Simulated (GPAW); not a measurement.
CaI2 (2H monolayer), treated twice.

The cell holds 3 atoms: 1 Ca and 2 I. Cell: a = 4.211 Å, b = 4.211 Å, c = 15.000 Å, α = 90.0°, β = 90.0°, γ = 120.0°. Vacuum lies along c.

```
Ca I
1.0
     4.21128    0.00000    0.00000
    -2.10564    3.64707    0.00000
     0.00000    0.00000   15.00000
Ca I
1 2
Direct
  0.33333 0.66667 0.50000
  0.66667 0.33333 0.62796
  0.66667 0.33333 0.37204
```

The structure was relaxed with LDA. The runs that relaxed it are not among those shown. Spin-orbit coupling is left out unless a run names it.

The first (GPAW, one-shot HSE06 on LDA, PAW, 6×6×1 mesh, static) moved the gap on the mesh from 2.98 eV to 4.21 eV.

Question: What gap does the second give (GPAW, one-shot Hartree-Fock on LDA, PAW, 6×6×1 mesh, static)?

10.60 eV, that is +6.39 eV from the first. Without screening, exchange opens the gap far too much.

Measured cost of this study's runs, whether or not they are used above (GPAW, CaI2, 3 atoms, cutoff 450 eV), all on 4 MPI ranks of Arm Neoverse V1, shared host:

| run | level | k-mesh | wall time |
| --- | --- | --- | --- |
| SCF | LDA | 9×9×1 | 11 s |
| hybrid levels | HSE06 on LDA | 6×6×1 | 4.1 s |
| hybrid levels | Hartree-Fock on LDA | 6×6×1 | 4.2 s |

Each time is that of one step. Some steps read the files of earlier runs, which need not all be listed here.

[Paths, hosts, dates, memory and timing lines, banners, echoed tables and standing remarks are left out of the program output.]

[Logs are printed without paths, hosts, clocks, repeated set-up lines and the standing remarks that a program may print on its own settings, such as how far it seeks lower states.]

[Runs of the session that timed out or met a known fault of the program may be left out.]

[Hosts, paths, dates, database ids (printed as entryN), source tags and the programs' standing remarks are cut or masked in the printed files.]
